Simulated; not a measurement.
## From PBE to G0W0: GaN (honeycomb monolayer)

Wanted: the gap of GaN (honeycomb monolayer) with a many-body correction, and the time that it takes.

Program: an electronic-structure code. Level of theory: PBE, then G0W0 on it, plane waves, PAW. Results are calculated unless marked as measured.

Most raw output is cut from this account.

In doubt: masses and optical values from hybrid runs of this build are listed as unsure (in some of the runs), which bears on the screening that GW takes from such a start.

### 1. Set-up

The cell holds 2 atoms: 1 Ga and 1 N. Cell: a = 3.212 Å, b = 3.212 Å, c = 23.200 Å, α = 90.0°, β = 90.0°, γ = 120.0°. Vacuum lies along c.

The structure was relaxed with PBE. The runs that relaxed it are not among those shown. The Coulomb interaction is cut off across the vacuum.

### 2. The PBE band structure

Levels along a band path and on the mesh show where this functional puts the band edges.

This step: DFT, PBE, plane waves, PAW; PAW set soft_1.

Contents of input.yaml:

```yaml
crystal:
  lattice:
    - [3.2121602344, 0.0, 0.0]
    - [-1.6060801172, 2.781812364, 0.0]
    - [0.0, 0.0, 23.2]
  atoms:
    - { symbol: Ga, position: [0.3333333333, 0.6666666667, 0.4999998985] }
    - { symbol: "N", position: [0.6666666667, 0.3333333333, 0.5000001015] }
  periodic: [true, true, false]
kpoints:
  mp_grid: { grid: [9, 9, 1] }
  band_path:
    path:
      - [0, 0, 0]
      - [0.5, 0, 0]
      - [0.3333333333333, 0.3333333333333, 0]
      - [0, 0, 0]
    npoints: 10
hamiltonian:
  xc: pbe
  pseudopotentials: { kind: paw, paw: { folder: soft_1 } }
scf:
  occupations: { method: fermi_dirac, width: 0.02 }
  n_extra_bands: 4
output:
  eigenvalues: true
  write_density: true
  write_potential: true
  elf: true
  volumetric_format: npy
```

The run is started by

```console
dft run input.yaml --threads 3 --pin off --max-ram 92160MiB --backend cuda --events-out ev --progress --plain --runs-dir out --devices 1 --max-vram 13GiB
```

Elapsed: 8.6 s, on 1 × NVIDIA H100 80GB HBM3 (shared by 6 runs) with 3 threads of AMD EPYC 7R13 (Zen 3), shared host; peak memory 0.93 GiB.

Numbers from this step:

```
filled bands                    : 9
gap                             : 2.155 eV
valence top at                  : K
conduction bottom at            : Γ
least direct gap                : 2.454 eV
cell height                     : 23.2 Å
thickness between outer atoms   : 1.78e-15 Å
ionisation potential (top face) : 5.294 eV
electron affinity (top face)    : 3.138 eV
```

Over mesh and path the gap is 2.155 eV, from k = (0.333, 0.333, 0.000) to k = Γ. The least direct gap found is 2.454 eV, at k = Γ. The program's warnings for this run: structure snapped to symmetry; xc potential rough in thin density.

The electronic bands at the labelled points (eV, zero at the top of the highest nominally filled band):

```tsv
point	band 6	band 7	band 8	band 9	band 10	band 11	band 12	band 13
Γ	-12.46	-2.57	-0.30	-0.30	2.16	4.77	5.15	5.92
halfway	-12.09	-3.51	-1.66	-1.26	4.16	5.35	6.45	6.84
M	-11.29	-6.07	-2.08	-0.34	4.77	5.23	8.25	9.23
halfway	-11.13	-5.86	-3.15	-0.19	4.92	6.41	8.51	9.23
K	-10.93	-5.55	-4.24	0.00	5.07	7.38	8.87	9.34
halfway	-11.95	-3.89	-1.92	-1.39	4.75	5.40	6.95	7.15
Γ	-12.46	-2.57	-0.30	-0.30	2.16	4.77	5.15	5.92
```

Valence density in the ca plane at fractional y = 0.333, with atoms of N within 0.2 Å of it. It is the smooth field of the valence electrons, not physical close to the nuclei.

Values in e/Å³, 5 rows by 16 columns, each cell a mean:
```
0.0 0.0 0.0 0.0 0.0 0.0 0.0 0.6 1.1 0.1 0.0 0.0 0.0 0.0 0.0 0.0
0.0 0.0 0.0 0.0 0.0 0.0 0.0 1.3 2.5 0.2 0.0 0.0 0.0 0.0 0.0 0.0
0.0 0.0 0.0 0.0 0.0 0.0 0.0 0.6 1.2 0.1 0.0 0.0 0.0 0.0 0.0 0.0
0.0 0.0 0.0 0.0 0.0 0.0 0.0 0.2 0.3 0.1 0.0 0.0 0.0 0.0 0.0 0.0
0.0 0.0 0.0 0.0 0.0 0.0 0.0 0.2 0.3 0.1 0.0 0.0 0.0 0.0 0.0 0.0
```
Columns run along c (16.0 Å, from fractional 0.16 to 0.84 of the cell), rows up along a (3.2 Å). Atoms in or near the plane, at fractional coordinates: N at (0.50, 0.67).

ELF in the ca plane at fractional y = 0.333, with atoms of N within 0.2 Å of it. It is the smooth field of the valence electrons, not physical close to the nuclei.

Values, 5 rows by 16 columns, each cell a mean:
```
0.00 0.00 0.00 0.00 0.00 0.02 0.24 0.66 0.72 0.41 0.07 0.00 0.00 0.00 0.00 0.00
0.00 0.00 0.00 0.00 0.00 0.04 0.35 0.72 0.54 0.56 0.11 0.01 0.00 0.00 0.00 0.00
0.00 0.00 0.00 0.00 0.00 0.02 0.24 0.67 0.72 0.42 0.07 0.00 0.00 0.00 0.00 0.00
0.00 0.00 0.00 0.00 0.00 0.01 0.09 0.26 0.29 0.16 0.02 0.00 0.00 0.00 0.00 0.00
0.00 0.00 0.00 0.00 0.00 0.01 0.08 0.24 0.27 0.15 0.02 0.00 0.00 0.00 0.00 0.00
```
Columns run along c (16.0 Å, from fractional 0.16 to 0.84 of the cell), rows up along a (3.2 Å). Atoms in or near the plane, at fractional coordinates: N at (0.50, 0.67).

### 3. G0W0 on the 9×9×1 mesh

G0W0 replaces the xc potential by a self-energy built once from the orbitals of the start. Levels are corrected in the window of bands that the input names, at points of the mesh.

This step: G0W0 on PBE, plane waves, PAW; PAW set soft_1.

input.yaml, the sections that differ from step 2:

```yaml
kpoints:
  mp_grid: { grid: [9, 9, 1] }
scf:
  occupations: { method: fixed }
  convergence: { dr2_threshold: 1.0e-10 }
gw:
  n_empty_bands: 543
  ecut_chi: 110.0
  qp_bands: [v2, c2]
  qp_kpoints: band_edges
  screening: { model: contour_deformation }
# crystal, hamiltonian: as in step 2
# output: removed
```

Elapsed: 31 s, on 1 × NVIDIA H100 80GB HBM3 (shared by 6 runs) with 3 threads; peak memory 2.3 GiB; 52 s of CPU time.

This step gave:

| Quantity | Value |
| --- | --- |
| bands summed | 552 |
| plane waves in the screening matrix | 549 |
| q-points in the mesh | 81 |
| G0W0 gap over the corrected points | 4.248 eV |
| k of the valence top | 0.3333, 0.3333, 0 |
| k of the conduction bottom | 0, 0, 0 |
| starting gap on the mesh | 2.156 eV |
| Z at the valence top | 0.7359 |
| Z at the conduction bottom | 0.8112 |
| least direct G0W0 gap over the corrected points | 4.551 eV |

Over 8 of 12 irreducible mesh points the G0W0 gap is 4.248 eV, from k = (0.333, 0.333, 0.000) to k = Γ. The PBE gap of this run on the mesh is 2.156 eV. The two states that bound the G0W0 gap lie that far apart at the start, so the correction of the gap is 4.248 − 2.156 = +2.092 eV. The program's warnings for this run: structure snapped to symmetry.

Labels follow the order of the start: v1 is the top filled band, c1 the lowest empty one; levels that stay degenerate share a row, the window can cut a multiplet, doubted levels are not marked in this list, bands outside the window were not corrected, and the list may be a part of the corrected levels. Levels before and after the correction, in eV, zero at the valence-band top of each column:

```tsv
	conduction bottom	valence top
Kohn-Sham	2.16	0.00
G0W0	4.25	0.00
```

```tsv
	level	occupation	energy (eV)
Kohn-Sham	Γ v2-v1	2	-0.299
Kohn-Sham	Γ c1	0	2.155
Kohn-Sham	Γ c2	0	4.770
Kohn-Sham	(0.333 0.333 0) v2	2	-4.240
Kohn-Sham	(0.333 0.333 0) v1	2	0.000
Kohn-Sham	(0.333 0.333 0) c1	0	5.068
Kohn-Sham	(0.333 0.333 0) c2	0	7.381
G0W0	Γ v2-v1	2	-0.303
G0W0	Γ c1	0	4.248
G0W0	Γ c2	0	6.388
G0W0	(0.333 0.333 0) v2	2	-4.366
G0W0	(0.333 0.333 0) v1	2	0.000
G0W0	(0.333 0.333 0) c1	0	7.043
G0W0	(0.333 0.333 0) c2	0	9.775
```

The parts of the quasiparticle energy for the two states that bound the G0W0 gap, in eV on the run's own scale (QP = start + Σx + Σc − Vxc, with Σc at the quasiparticle energy):

```tsv
edge	k	band	start	Σx	Σc	Vxc	Z	QP
valence top	(0.333, 0.333, 0.000)	9	−5.294	−21.077	2.885	−17.094	0.736	−6.391
conduction bottom	Γ	10	−3.139	−8.738	−2.791	−12.524	0.811	−2.143
```

### 4. Spin-orbit coupling in PBE

This run has two-component orbitals with spin-orbit coupling.

This step: DFT, PBE with spin-orbit coupling, plane waves, PAW; PAW set soft_1.

Contents of input.yaml:

```yaml
crystal:
  lattice:
    - [3.2121602344, 0.0, 0.0]
    - [-1.6060801172, 2.781812364, 0.0]
    - [0.0, 0.0, 23.2]
  atoms:
    - { symbol: Ga, position: [0.3333333333, 0.6666666667, 0.4999998985] }
    - { symbol: "N", position: [0.6666666667, 0.3333333333, 0.5000001015] }
  periodic: [true, true, false]
kpoints:
  mp_grid: { grid: [9, 9, 1] }
  band_path:
    path:
      - [0, 0, 0]
      - [0.5, 0, 0]
      - [0.3333333333333, 0.3333333333333, 0]
      - [0, 0, 0]
    npoints: 10
hamiltonian:
  xc: pbe
  pseudopotentials: { kind: paw_fr, paw: { folder: soft_1 } }
scf:
  occupations: { method: fixed }
  n_extra_bands: 8
magnetization:
  noncollinear: true
  spin_orbit: true
output:
  eigenvalues: true
```

Wall time 9.2 s (1 × NVIDIA H100 80GB HBM3 (shared by 6 runs) with 3 threads); peak memory 1 GiB; 6.7 s of CPU time.

Numbers from this step:

```
filled bands                    : 18
gap                             : 2.152 eV
valence top at                  : K
conduction bottom at            : Γ
least direct gap                : 2.449 eV
cell height                     : 23.2 Å
thickness between outer atoms   : 1.78e-15 Å
ionisation potential (top face) : 5.290 eV
electron affinity (top face)    : 3.138 eV
```

Over mesh and path the gap is 2.152 eV, from k = (0.333, 0.333, 0.000) to k = Γ. The least direct gap found is 2.449 eV, at k = Γ. PBE+SOC against PBE: 2.152 − 2.155 = −0.003 eV, with the same mesh, set of files (read in its fully relativistic form for the spin-orbit run) and cutoff, and both edges at the same k points. The program's warnings for this run: structure snapped to symmetry.

### 5. The runs together

Each gap is the least one over the points named; times are wall times on shared hosts, not benchmarks. A G0W0 time includes the run's own self-consistent start. Rows marked * are further runs, not shown as steps, whose inputs differ from the G0W0 step on the same start in the columns given; solver thresholds can differ too.

```tsv
level	mesh	files, cutoff	bands summed, screening	points	gap (eV)	valence top	conduction bottom	least direct gap (eV)	time
PBE	9×9×1	soft_1 PAW, 420 eV	-	mesh and path	2.155	(0.333, 0.333, 0.000)	Γ	2.454	8.6 s
PBE+SOC	9×9×1	soft_1 PAW, 420 eV	-	mesh and path	2.152	(0.333, 0.333, 0.000)	Γ	2.449	9.2 s
G0W0@PBE*	9×9×1	soft_1 PAW, 420 eV	98, 33 eV	8 of 12 irreducible mesh points	4.027	(0.333, 0.333, 0.000)	Γ	4.281	16 s
G0W0@PBE*	9×9×1	soft_1 PAW, 420 eV	261, 66 eV	8 of 12 irreducible mesh points	4.132	(0.333, 0.333, 0.000)	Γ	4.407	21 s
G0W0@PBE	9×9×1	soft_1 PAW, 420 eV	552, 110 eV	8 of 12 irreducible mesh points	4.248	(0.333, 0.333, 0.000)	Γ	4.551	31 s
G0W0@PBE*	9×9×1	soft_1 PAW, 420 eV	1006, 165 eV	8 of 12 irreducible mesh points	4.298	(0.333, 0.333, 0.000)	Γ	4.627	2.1 min
G0W0@PBE*	12×12×1	soft_1 PAW, 420 eV	261, 66 eV	12 of 19 irreducible mesh points	4.136	(0.333, 0.333, 0.000)	Γ	4.407	42 s
G0W0@PBE*	3×3×1	soft_1 PAW, 420 eV	261, 66 eV	all 3 irreducible mesh points	3.450	(0.333, 0.333, 0.000)	Γ	3.740	8.8 s
G0W0@PBE*	6×6×1	soft_1 PAW, 420 eV	261, 66 eV	all 7 irreducible mesh points	4.061	(0.333, 0.333, 0.000)	Γ	4.345	12 s
```

### 6. Outcome

```json
{"PBE gap over mesh and path": "2.155 eV, from k = (0.333, 0.333, 0.000) to k = Γ", "G0W0@PBE gap over 8 of 12 irreducible mesh points": "4.248 eV, from k = (0.333, 0.333, 0.000) to k = Γ", "PBE+SOC gap over mesh and path": "2.152 eV", "estimated limit in bands and cutoff, on this mesh": "4.359 eV", "GW settings": "9×9×1 mesh, 543 empty bands, screening to 110 eV, PAW set soft_1 files", "known limits": "finite bands, screening cutoff and k mesh; no spin-orbit coupling in G0W0; d shells not analysed; screening cutoff under 40 eV in some runs; crude mesh"}
```

What this shows: Over 8 of 12 irreducible mesh points the G0W0 gap is 4.248 eV, from k = (0.333, 0.333, 0.000) to k = Γ. The PBE gap of this run on the mesh is 2.156 eV. The two states that bound the G0W0 gap lie that far apart at the start, so the correction of the gap is 4.248 − 2.156 = +2.092 eV. The valence state moves by −6.391 − (−5.294) = −1.097 eV and the conduction state by −2.143 − (−3.139) = +0.996 eV, on the run's own scale; with 98 bands the edge states move by −0.719 and +1.153 eV, so the split between the edges depends on the bands and cutoff. Both edges that PBE shows over mesh and path lie at k points where levels were corrected. Levels at other points were not corrected, so a lower G0W0 gap elsewhere in the zone is not ruled out. From 98 bands and 33 eV to 1006 bands and 165 eV the gap moves by 4.298 − 4.027 = +0.271 eV (rung by rung 4.027, 4.132, 4.248, 4.298 eV); bands and screening cutoff rise together, so their parts are not told apart. A line in one over the bands through the two highest rungs gives 4.298 + (4.298 − 4.248) × 552 / (1006 − 552) = 4.359 eV, and through the pair below 4.248 + (4.248 − 4.132) × 261 / (552 − 261) = 4.352 eV. The two agree within 0.03 eV and the same two states bound the gap in each rung, so 4.359 eV is taken as an estimate of the limit on this mesh. With the 12×12×1 mesh in place of the 9×9×1 mesh and all else as in the G0W0@PBE row with 261 bands, the gap differs by 4.136 − 4.132 = +0.004 eV, and that of the start by 2.156 − 2.155 = +0.001 eV. With the 3×3×1 mesh in place of the 9×9×1 mesh and all else as in the G0W0@PBE row with 261 bands, the gap differs by 3.450 − 4.132 = −0.682 eV, and that of the start by 2.124 − 2.155 = −0.031 eV. With the 6×6×1 mesh in place of the 9×9×1 mesh and all else as in the G0W0@PBE row with 261 bands, the gap differs by 4.061 − 4.132 = −0.071 eV, and that of the start by 2.154 − 2.155 = −0.001 eV. G0W0 on other starts in this series, not shown as steps and not all at these settings: 4.864 eV on HSE06 (9×9×1, soft_1 PAW, 261 bands, 66 eV). PBE+SOC against PBE: 2.152 − 2.155 = −0.003 eV, with the same mesh, set of files (read in its fully relativistic form for the spin-orbit run) and cutoff, and both edges at the same k points. What spin-orbit coupling does to the G0W0 levels was not computed, so no sum with the G0W0 gap is formed. For the G0W0 step: the program's warnings for this run: structure snapped to symmetry. For the further run with 98 bands on the 9×9×1 mesh, the program warns: structure snapped to symmetry. For the further run with 261 bands on the 9×9×1 mesh, the program warns: structure snapped to symmetry. For the further run with 1006 bands on the 9×9×1 mesh, the program warns: structure snapped to symmetry. For the further run with 261 bands on the 12×12×1 mesh, the program warns: structure snapped to symmetry. For the further run with 261 bands on the 3×3×1 mesh, the program warns: structure snapped to symmetry. For the further run with 261 bands on the 6×6×1 mesh, the program warns: structure snapped to symmetry. The G0W0 runs are scalar-relativistic. One-shot GW is known to converge slowly in bands for compounds with shallow d shells. The cell holds Ga; the filling of the d shell and its place against the gap were not analysed here. G0W0 is shown with one set of atomic data (soft_1 PAW), so the error from the files is not known here. A screening cutoff under 40 eV is crude: G0W0@PBE with 98 bands at 33 eV. The 3×3×1 mesh is crude for this cell: the images of its supercell lie only 10 Å apart.

[Paths, hosts, dates, memory and timing lines, banners, echoed tables and standing remarks are left out of the program output.]

[Logs are printed without paths, hosts, clocks, repeated set-up lines and the standing remarks that a program may print on its own settings, such as how far it seeks lower states.]

[Runs of the session that timed out or met a known fault of the program may be left out.]

[Cells called generated may have been cut or substituted from an entry of the Crystallography Open Database or the Materials Project.]

[Hosts, paths, dates, database ids (printed as entryN), source tags and the programs' standing remarks are cut or masked in the printed files.]
